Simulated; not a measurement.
# What other settings do to the phonons of Hf2CF2 monolayer, part 2 of 2

Wanted: the effect of changed and faulty phonon settings on Hf2CF2 monolayer.

DFT PBE, scalar-relativistic, plane waves, PAW.

So far, highest frequency on the path or at a solved wavevector (cm⁻¹): step 3 (response at finite wavevector) 670.

## Step 4: Test: a larger cell

The change under test: a larger cell. A larger cell should soften most modes. Against the base run the input also has a 2×2×1 q mesh and a cap on SCF iterations.

input.yaml reads:

```yaml
crystal:
  lattice:
    - [3.4717259406, 0.0, 0.0]
    - [-1.7358629703, 3.0066028595, 0.0]
    - [0.0, 0.0, 35.192]
  atoms:
    - { symbol: C, position: [0.0, 0.0, 0.3012048193] }
    - { symbol: Hf, position: [0.3333333333, 0.6666666667, 0.3373399611] }
    - { symbol: Hf, position: [0.6666666667, 0.3333333333, 0.2650696774] }
    - { symbol: F, position: [0.6666666667, 0.3333333333, 0.3780609713] }
    - { symbol: F, position: [0.3333333333, 0.6666666667, 0.2243486672] }
  periodic: [true, true, false]
kpoints:
  mp_grid: { grid: [12, 12, 1] }
hamiltonian:
  xc: pbe
scf:
  occupations: { method: methfessel_paxton, width: 0.2 }
  max_iter: 70
output:
  eigenvalues: true
phonons:
  method: dfpt
  qmesh: [2, 2, 1]
  temperatures: { t_max: 1000, t_step: 50 }
  qpath:
    path:
      - [0.0, 0.0, 0.0]
      - [0.5, 0.0, 0.0]
      - [0.33333333, 0.33333333, 0.0]
      - [0.0, 0.0, 0.0]
    npoints: 10
```

Launch:

```console
$ dft run input.yaml --threads 4 --pin off --max-ram 14336MiB --backend cpu --events-out ev --progress --plain --runs-dir out
```

Numbers of over 12 decimals in the logs are rounded to 6 here.

What it wrote:

```text
Warning: crystal.symmetry: narrowed to the stabiliser of the run's FFT grids — unitary ops 12 → 6. A phonons.method: dfpt run fills in the rows of the dynamical matrix that it does not solve by its symmetry operations, which is exact only for operations that map its FFT grids onto themselves: filled in by any other, the frequencies could depend on the order in which like atoms are typed, or, by more than the grids' own error, on where the crystal sits among the grids' points. Excluded: 6 operations. The run can therefore solve more perturbations, solve them on more k-points, or both, and cost more. [rest of the remark cut]
Engine: dft, aarch64-unknown-linux-gnu
Pseudopotentials: kind: paw
Pseudopotential: C, paw, valence charge 4, recommended cutoff 420 eV (normal), C.paw
Pseudopotential: Hf, paw, valence charge 26, recommended cutoff 420 eV (normal), Hf.paw
Pseudopotential: F, paw, valence charge 7, recommended cutoff 420 eV (normal), F.paw
Functional definition: PBE
  parameter kappa = 0.804
  parameter beta = 0.066725
  exchange = pbe_x(kappa = kappa, mu = beta*pi^2/3)
  correlation = pbe_c(beta = beta)
Crystal: 5 atoms, lattice volume = 367.338 Å³
Basis set: ecut = 420 eV, 7143 PW (Γ), exchange–correlation on 48×48×480 points (8 copies of the dense FFT grid, shifted against one another)
Bands: 42, of which v1, the nominal top of the filled ones, is band 35 counted from 1 (34 counted from 0)
Symmetry: 12 space group operations
k-points: 19 of 144 (irreducible under 6 space group operations, time reversal used)
Non-local potential: C, projectors of the file, l = 0: 2, l = 1: 2, l = 2: 1
Non-local potential: Hf, projectors of the file, l = 0: 3, l = 1: 2, l = 2: 2, l = 3: 3
Non-local potential: F, projectors of the file, l = 0: 2, l = 1: 2, l = 2: 1
PAW form: soft (Blöchl's): semilocal exchange-correlation on the pseudo side does not see the compensation charge
PAW one-centre angular grid: C, 110 points (default); XC on 64 Gauss nodes
PAW one-centre angular grid: Hf, 590 points (default); XC on 64 Gauss nodes
PAW one-centre angular grid: F, 110 points (default); XC on 64 Gauss nodes
Initial density: superposition of atomic densities (neutral atoms: chi_scale 0, normalization atom), corrected by the library's trained network
Initial wavefunctions: pseudopotential atomic-orbital guess
Functional: x = pbe(κ = 0.804, μ = 0.219515), c = pbe(β = 0.066725)
SCF iter   1: F=—  HF=-33314.714360 eV  |F-HF|=—  |Δ(HF+E_count)|=         —  Δρ=3.35e-3  dr2=4.49e-2  ethr=1.77e-3  ⟨swp⟩=8.9  Hψ=4008  notcnv=0
preconditioner: auto → LDOS  [insulator: Δε(μ)=0.225 eV  Ē_g=17.208 eV  σ=0.200 eV  W_gap=0.54  n_scr=22 (ndim 8)  ℏωp=15.7 eV  f_vac=0.784  D(μ)=1.40/eV (n_scr^D=8)  ε∞_Penn≈1.8  β→1.0]
SCF iter   2: F=—  HF=-33314.718374 eV  |F-HF|=—  |Δ(HF+E_count)|=   4.01e-3  S|Δr|=    0.00e0  Δρ=3.95e-3  dr2=4.55e-2  ethr=6.42e-5  ⟨swp⟩=3.4  Hψ=1964  notcnv=0  defer=20
SCF iter   3: F=—  HF=-33314.708265 eV  |F-HF|=—  |Δ(HF+E_count)|=   1.01e-2  S|Δr|=    0.00e0  Δρ=8.02e-4  dr2=2.49e-3  ethr=6.42e-5  ⟨swp⟩=2.9  Hψ=1439  notcnv=0  defer=21
SCF iter   4: F=—  HF=-33314.707723 eV  |F-HF|=—  |Δ(HF+E_count)|=   5.42e-4  S|Δr|=    0.00e0  Δρ=1.16e-4  dr2=3.96e-5  ethr=3.56e-6  ⟨swp⟩=3.6  Hψ=1593  notcnv=0  defer=21
SCF iter   5: F=—  HF=-33314.707764 eV  |F-HF|=—  |Δ(HF+E_count)|=   4.09e-5  S|Δr|=    0.00e0  Δρ=6.82e-5  dr2=1.64e-5  ethr=5.65e-8  ⟨swp⟩=3.3  Hψ=1937  notcnv=0  defer=21
SCF iter   6: F=—  HF=-33314.707761 eV  |F-HF|=—  |Δ(HF+E_count)|=   3.60e-6  S|Δr|=    0.00e0  Δρ=1.75e-5  dr2=1.08e-6  ethr=2.34e-8  ⟨swp⟩=3.3  Hψ=1593  notcnv=0  defer=21
SCF iter   7: F=—  HF=-33314.707841 eV  |F-HF|=—  |Δ(HF+E_count)|=   8.02e-5  S|Δr|=    0.00e0  Δρ=5.56e-6  dr2=8.18e-8  ethr=1.54e-9  ⟨swp⟩=3.6  Hψ=1959  notcnv=0  defer=1
SCF iter   8: F=—  HF=-33314.707841 eV  |F-HF|=—  |Δ(HF+E_count)|=   3.81e-8  S|Δr|=    0.00e0  Δρ=1.62e-6  dr2=9.00e-9  ethr=1.17e-10  ⟨swp⟩=3.3  Hψ=1924  notcnv=0  defer=1
SCF iter   9: F=—  HF=-33314.707841 eV  |F-HF|=—  |Δ(HF+E_count)|=   3.26e-8  S|Δr|=    0.00e0  Δρ=7.21e-7  dr2=1.04e-9  ethr=1.29e-11  ⟨swp⟩=3.1  Hψ=1726  notcnv=0  defer=1
SCF iter  10: F=—  HF=-33314.707841 eV  |F-HF|=—  |Δ(HF+E_count)|=   3.08e-8  S|Δr|=    0.00e0  Δρ=1.87e-7  dr2=9.55e-11  ethr=1.48e-12  ⟨swp⟩=3.4  Hψ=1780  notcnv=0  defer=1
SCF iter  11: F=-33314.707841 eV  HF=-33314.707841 eV  |F-HF|=2.62e-10  |Δ(HF+E_count)|=   1.08e-9  S|Δr|=    0.00e0  Δρ=4.30e-8  dr2=5.71e-12  ethr=1.00e-12  ⟨swp⟩=18.7  Hψ=7154  notcnv=0
SCF 1 converged in 11 iterations: F = -33314.707841 eV  dr2 = 5.71e-12
[...]
phonons: the bands overlap, so this run is a metal and interpolates without the dipole-dipole term. If the crystal is really an insulator or semiconductor, its LO-TO splitting is missing
NSCF: frozen V_eff on 19 k-points
WARN: eigensolver did not converge (k=1): 1 band(s) unlocked after 2 eigensolves, warm-restarted (20 sweeps on the last) at ethr=1.69e-12 eV (storage-precision floor; scheduled 1.00e-12 eV) (lowest unlocked band 41, counted from 0; max residual 2.36e-4 eV among the unlocked bands, 2.36e-4 eV over every band; other slots of this pass that fall short are told together in one closing line; warning suppressed until the next SCF loop or pass starts)
WARN: eigensolver did not converge in 3 slots of this pass, the one above among them; of largest residual over every band (k=1): 1 band(s) unlocked (lowest unlocked band 41, counted from 0; max residual 2.36e-4 eV among the unlocked bands, 2.36e-4 eV over every band); of lowest unlocked band (k=1): band 41
NSCF: frozen V_eff on 43 k-points
DFPT response loops at q = (0, 0, 0) (fractional): preconditioner auto → none (partly filled bands, converged f_vac=0.785); β = 0.50; Broyden in place of MSR1
NSCF: frozen V_eff on 86 k-points
DFPT response loops at q = (0, -0.5, 0) (fractional): mixed as the last ones told, above
```

Run time: 4 min. Hardware: 4 threads of Arm Neoverse V2, shared host; peak memory 2.2 GiB.

The run was cut off at the time limit after its SCF cycle had converged; no result of it is taken.

The program's message: “Warning: render”

The fault put into the input: a cell 6 % too long on each side.

## Step 5: Test: Methfessel-Paxton smearing 0.05 eV

The change under test: Methfessel-Paxton smearing 0.05 eV. Smearing changes how the states near the Fermi level or the gap screen a displacement. Against the base run the input also has a 2×2×1 q mesh.

input.yaml, as its differences from that of step 4:

```diff
@@ -2,5 +2,5 @@
   lattice:
-    - [3.4717259406, 0.0, 0.0]
-    - [-1.7358629703, 3.0066028595, 0.0]
-    - [0.0, 0.0, 35.192]
+    - [3.2752131515, 0.0, 0.0]
+    - [-1.6376065758, 2.836417792, 0.0]
+    - [0.0, 0.0, 33.2]
   atoms:
@@ -17,4 +17,3 @@
 scf:
-  occupations: { method: methfessel_paxton, width: 0.2 }
-  max_iter: 70
+  occupations: { method: methfessel_paxton, width: 0.05 }
 output:
```

What it wrote:

```text
Warning: crystal.symmetry: narrowed to the stabiliser of the run's FFT grids — unitary ops 12 → 6. A phonons.method: dfpt run fills in the rows of the dynamical matrix that it does not solve by its symmetry operations, which is exact only for operations that map its FFT grids onto themselves: filled in by any other, the frequencies could depend on the order in which like atoms are typed, or, by more than the grids' own error, on where the crystal sits among the grids' points. Excluded: 6 operations. The run can therefore solve more perturbations, solve them on more k-points, or both, and cost more. [rest of the remark cut]
Engine: dft, aarch64-unknown-linux-gnu
Pseudopotentials: kind: paw
Pseudopotential: C, paw, valence charge 4, recommended cutoff 420 eV (normal), C.paw
Pseudopotential: Hf, paw, valence charge 26, recommended cutoff 420 eV (normal), Hf.paw
Pseudopotential: F, paw, valence charge 7, recommended cutoff 420 eV (normal), F.paw
Functional definition: PBE
  parameter kappa = 0.804
  parameter beta = 0.066725
  exchange = pbe_x(kappa = kappa, mu = beta*pi^2/3)
  correlation = pbe_c(beta = beta)
Crystal: 5 atoms, lattice volume = 308.424 Å³
Basis set: ecut = 420 eV, 6159 PW (Γ), exchange–correlation on 48×48×450 points (8 copies of the dense FFT grid, shifted against one another)
Bands: 42, of which v1, the nominal top of the filled ones, is band 35 counted from 1 (34 counted from 0)
Symmetry: 12 space group operations
k-points: 19 of 144 (irreducible under 6 space group operations, time reversal used)
Non-local potential: C, projectors of the file, l = 0: 2, l = 1: 2, l = 2: 1
Non-local potential: Hf, projectors of the file, l = 0: 3, l = 1: 2, l = 2: 2, l = 3: 3
Non-local potential: F, projectors of the file, l = 0: 2, l = 1: 2, l = 2: 1
PAW form: soft (Blöchl's): semilocal exchange-correlation on the pseudo side does not see the compensation charge
PAW one-centre angular grid: C, 110 points (default); XC on 64 Gauss nodes
PAW one-centre angular grid: Hf, 590 points (default); XC on 64 Gauss nodes
PAW one-centre angular grid: F, 110 points (default); XC on 64 Gauss nodes
Initial density: superposition of atomic densities (neutral atoms: chi_scale 0, normalization atom), corrected by the library's trained network
Initial wavefunctions: pseudopotential atomic-orbital guess
Functional: x = pbe(κ = 0.804, μ = 0.219515), c = pbe(β = 0.066725)
SCF iter   1: F=—  HF=-33315.660679 eV  |F-HF|=—  |Δ(HF+E_count)|=         —  Δρ=3.78e-3  dr2=4.26e-2  ethr=1.77e-3  ⟨swp⟩=11.4  Hψ=4509  notcnv=0  defer=5
preconditioner: auto → LDOS  [insulator: Δε(μ)=0.038 eV  Ē_g=17.759 eV  σ=0.050 eV  W_gap=0.56  n_scr=22 (ndim 8)  ℏωp=17.2 eV  f_vac=0.779  D(μ)=3.81/eV (n_scr^D=14)  ε∞_Penn≈1.9  β→1.0]
SCF iter   2: F=—  HF=-33315.654654 eV  |F-HF|=—  |Δ(HF+E_count)|=   6.02e-3  S|Δr|=    0.00e0  Δρ=1.96e-3  dr2=7.54e-3  ethr=6.09e-5  ⟨swp⟩=3.4  Hψ=2291  notcnv=0  defer=48
SCF iter   3: F=—  HF=-33315.653748 eV  |F-HF|=—  |Δ(HF+E_count)|=   9.07e-4  S|Δr|=    0.00e0  Δρ=7.95e-4  dr2=1.50e-3  ethr=1.08e-5  ⟨swp⟩=3.0  Hψ=1761  notcnv=0  defer=48
SCF iter   4: F=—  HF=-33315.653154 eV  |F-HF|=—  |Δ(HF+E_count)|=   5.94e-4  S|Δr|=    0.00e0  Δρ=3.31e-4  dr2=2.86e-4  ethr=2.15e-6  ⟨swp⟩=3.4  Hψ=2064  notcnv=0  defer=48
SCF iter   5: F=—  HF=-33315.653097 eV  |F-HF|=—  |Δ(HF+E_count)|=   5.63e-5  S|Δr|=    0.00e0  Δρ=7.06e-5  dr2=1.16e-5  ethr=4.08e-7  ⟨swp⟩=3.3  Hψ=1817  notcnv=0  defer=48
SCF iter   6: F=—  HF=-33315.653099 eV  |F-HF|=—  |Δ(HF+E_count)|=   1.98e-6  S|Δr|=    0.00e0  Δρ=2.33e-5  dr2=1.22e-6  ethr=1.66e-8  ⟨swp⟩=3.1  Hψ=1775  notcnv=0  defer=48
SCF iter   7: F=—  HF=-33315.652930 eV  |F-HF|=—  |Δ(HF+E_count)|=   1.69e-4  S|Δr|=    0.00e0  Δρ=5.15e-6  dr2=7.00e-8  ethr=1.74e-9  ⟨swp⟩=3.7  Hψ=1864  notcnv=0  defer=48
SCF iter   8: F=—  HF=-33315.652930 eV  |F-HF|=—  |Δ(HF+E_count)|=   1.83e-7  S|Δr|=    0.00e0  Δρ=1.01e-6  dr2=5.67e-9  ethr=1.00e-10  ⟨swp⟩=3.4  Hψ=1593  notcnv=0  defer=48
SCF iter   9: F=—  HF=-33315.652930 eV  |F-HF|=—  |Δ(HF+E_count)|=   7.29e-8  S|Δr|=    0.00e0  Δρ=3.23e-7  dr2=3.52e-10  ethr=8.10e-12  ⟨swp⟩=3.5  Hψ=1796  notcnv=0  defer=48
SCF iter  10: F=—  HF=-33315.652930 eV  |F-HF|=—  |Δ(HF+E_count)|=   4.26e-9  S|Δr|=    0.00e0  Δρ=9.21e-8  dr2=2.89e-11  ethr=1.00e-12  ⟨swp⟩=3.2  Hψ=1893  notcnv=0  defer=48
SCF iter  11: F=-33315.652930 eV  HF=-33315.652930 eV  |F-HF|=3.27e-10  |Δ(HF+E_count)|=  3.93e-10  S|Δr|=    0.00e0  Δρ=2.17e-8  dr2=1.56e-12  ethr=1.00e-12  ⟨swp⟩=21.0  Hψ=7302  notcnv=0
SCF 1 converged in 11 iterations: F = -33315.652930 eV  dr2 = 1.56e-12
[...]
phonons: the bands overlap, so this run is a metal and interpolates without the dipole-dipole term. If the crystal is really an insulator or semiconductor, its LO-TO splitting is missing
NSCF: frozen V_eff on 19 k-points
WARN: eigensolver did not converge (k=1): 1 band(s) unlocked after 2 eigensolves, warm-restarted (20 sweeps on the last) at ethr=2.05e-12 eV (storage-precision floor; scheduled 1.00e-12 eV) (lowest unlocked band 41, counted from 0; max residual 8.25e-6 eV among the unlocked bands, 8.25e-6 eV over every band; other slots of this pass that fall short are told together in one closing line; warning suppressed until the next SCF loop or pass starts)
WARN: eigensolver did not converge in 5 slots of this pass, the one above among them; of largest residual over every band (k=4): 1 band(s) unlocked (lowest unlocked band 41, counted from 0; max residual 4.77e-3 eV among the unlocked bands, 4.77e-3 eV over every band); of lowest unlocked band (k=1): band 41
NSCF: frozen V_eff on 43 k-points
DFPT response loops at q = (0, 0, 0) (fractional): preconditioner auto → none (partly filled bands, converged f_vac=0.781); β = 0.50; Broyden in place of MSR1
NSCF: frozen V_eff on 86 k-points
DFPT response loops at q = (0, -0.5, 0) (fractional): mixed as the last ones told, above
```

Wall time 4 min (4 threads); peak memory 1.9 GiB.

The run was cut off at the time limit after its SCF cycle had converged; no result of it is taken.

The program's message: “Warning: render”

## Step 6: Results

```json
{
  "highest optical mode at the zone centre (no LO-TO term), base": "661 cm⁻¹",
  "lowest optical zone-centre mode, base": "129 cm⁻¹"
}
```

What this shows: With a larger cell the run was stopped at its time limit after 240 s, which says nothing on the setting. With Methfessel-Paxton smearing 0.05 eV the run was stopped at its time limit after 240 s, which says nothing on the setting. With no gap, or one that is small against the smearing, the frequencies hang on the k mesh and the smearing, most of all near Kohn anomalies. In a sheet or slab the interpolated bending branch near Γ is rough, since the rotational sum rule isn't imposed. Spin-orbit coupling is left out, which can matter for the heavy elements here. A phonon run warned that its eigensolver left some bands unconverged in a pass. The starting cell was built on a prototype and not taken from a measurement. These are harmonic frequencies at zero temperature: anharmonic shifts, linewidths and thermal expansion are left out.

[Logs are printed without paths, hosts, clocks, repeated set-up lines and the standing remarks that a program may print on its own settings, such as how far it seeks lower states.]

[Hosts, paths, dates, database ids (printed as entryN), source tags and the programs' standing remarks are cut or masked in the printed files.]
